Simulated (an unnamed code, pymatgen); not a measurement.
# An unknown phase: cell and symmetry from its lines

A single-phase powder gives the lines below with Cu Kα (mean) X-rays, λ = 1.54184 Å. Its formula is Ca2Cu2Rh. Its calculated density is 5.14 g/cm³.

Simulated with pymatgen: kinematic powder X-ray diffraction, neutral independent atoms without anomalous dispersion, Lorentz-polarisation factor of an unpolarised beam without monochromator; no thermal factor. Listed are lines of intensity 1 or more between 0° and 75°, the first 28.

```tsv
2θ (°)	d (Å)	I
20.029	4.4332	76.9
20.294	4.3760	25.2
26.605	3.3504	1.1
33.526	2.6729	75.8
35.218	2.5483	36.3
35.689	2.5157	1.4
36.391	2.4688	12.0
40.159	2.2455	42.1
40.705	2.2166	24.4
41.261	2.1880	6.5
42.427	2.1305	100.0
45.269	2.0032	18.4
45.397	1.9978	6.2
49.293	1.8486	8.2
51.890	1.7621	21.4
54.463	1.6847	19.5
55.784	1.6479	2.0
58.511	1.5775	15.9
58.938	1.5671	3.9
62.741	1.4809	10.5
62.892	1.4777	8.2
63.810	1.4587	6.3
67.960	1.3793	31.7
68.768	1.3651	8.5
69.526	1.3521	1.2
70.518	1.3354	1.3
70.939	1.3286	1.9
73.944	1.2818	2.1
```

Find the lattice, the cell and the symmetry.

The lines index on orthorhombic axes, where 1/d² = h²/a² + k²/b² + l²/c². Least squares over the listed lines gives 1/a² = 0.049582, 1/b² = 0.039501 and 1/c² = 0.012721 Å⁻².

| 2θ (°) | 1/d² obs | hkl | 1/d² calc |
| --- | --- | --- | --- |
| 20.029 | 0.05088 | 002 | 0.05088 |
| 20.294 | 0.05222 | 011 | 0.05222 |
| 26.605 | 0.08908 | 110 | 0.08908 |
| 33.526 | 0.13996 | 112 | 0.13997 |
| 35.218 | 0.15399 | 013 | 0.15399 |
| 35.689 | 0.15800 | 020 | 0.15800 |
| 36.391 | 0.16406 | 103 | 0.16407 |
| 40.159 | 0.19833 | 200 | 0.19833 |
| 40.705 | 0.20353 | 004 | 0.20353 |
| 41.261 | 0.20888 | 022 | 0.20889 |
| 42.427 | 0.22031 | 121 | 0.22031 |
| 45.269 | 0.24921 | 202 | 0.24921 |
| 45.397 | 0.25055 | 211 | 0.25055 |
| 49.293 | 0.29261 | 114 | 0.29261 |
| 51.890 | 0.32207 | 123 | 0.32207 |
| 54.463 | 0.35231 | 213 | 0.35231 |
| 55.784 | 0.36823 | 031 | 0.36823 |
| 58.511 | 0.40186 | 204 | 0.40186 |
| 58.938 | 0.40722 | 222 | 0.40721 |
| 62.741 | 0.45597 | 132 | 0.45597 |
| 62.892 | 0.45795 | 006 | 0.45794 |
| 63.810 | 0.46999 | 033 | 0.46999 |
| 67.960 | 0.52560 | 125 | 0.52560 |
| 68.768 | 0.53663 | 312 | 0.53662 |
| 69.526 | 0.54703 | 116 | 0.54703 |
| 70.518 | 0.56072 | 303 | 0.56072 |
| 70.939 | 0.56655 | 231 | 0.56655 |
| 73.944 | 0.60862 | 134 | 0.60862 |

Cell: a = 4.4909 Å, b = 5.0315 Å, c = 8.8664 Å; volume 200.3 Å³. The axes may be named in another order, which changes the symbols below.

All indices obey h+k+l=2n, so the lattice is body-centred (I). The space group sets no further condition on zones or rows. Absences alone leave I222, I2_12_12_1, I2mm, Im2m, Imm2 and Immm; intensities must choose among them.

Z = ρV/(1.6605 M) = 5.14 × 200.3/(1.6605 × 310.15) = 2.00, so Z = 2.

The pattern was computed from this structure, Ca2Cu2Rh, Immm (no. 71):

| site | atom | x | y | z |
| --- | --- | --- | --- | --- |
| 2a | Rh | 0 | 0 | 0 |
| 4h | Cu | 1/2 | 0.2519 | 0 |
| 4j | Ca | 1/2 | 0 | 0.6923 |

A made-up structure: cell and coordinates come from a PBE relaxation of a made-up starting structure.

Wall times of the underlying runs (Ca2Cu2Rh), all on 4 threads of Arm Neoverse V2, shared host:

| program | run | level | atoms | k-mesh | cutoff | wall time |
| --- | --- | --- | --- | --- | --- | --- |
| pymatgen | X-ray powder pattern | – | – | – | – | 1.1 s |
| unnamed code | cell relaxation | PBE, spin-polarised | 5 | 8×8×8 | 420 eV | 82 s |

[Logs are printed without paths, hosts, clocks, repeated set-up lines and the standing remarks that a program may print on its own settings, such as how far it seeks lower states.]

[A formula made up here can match a known compound.]
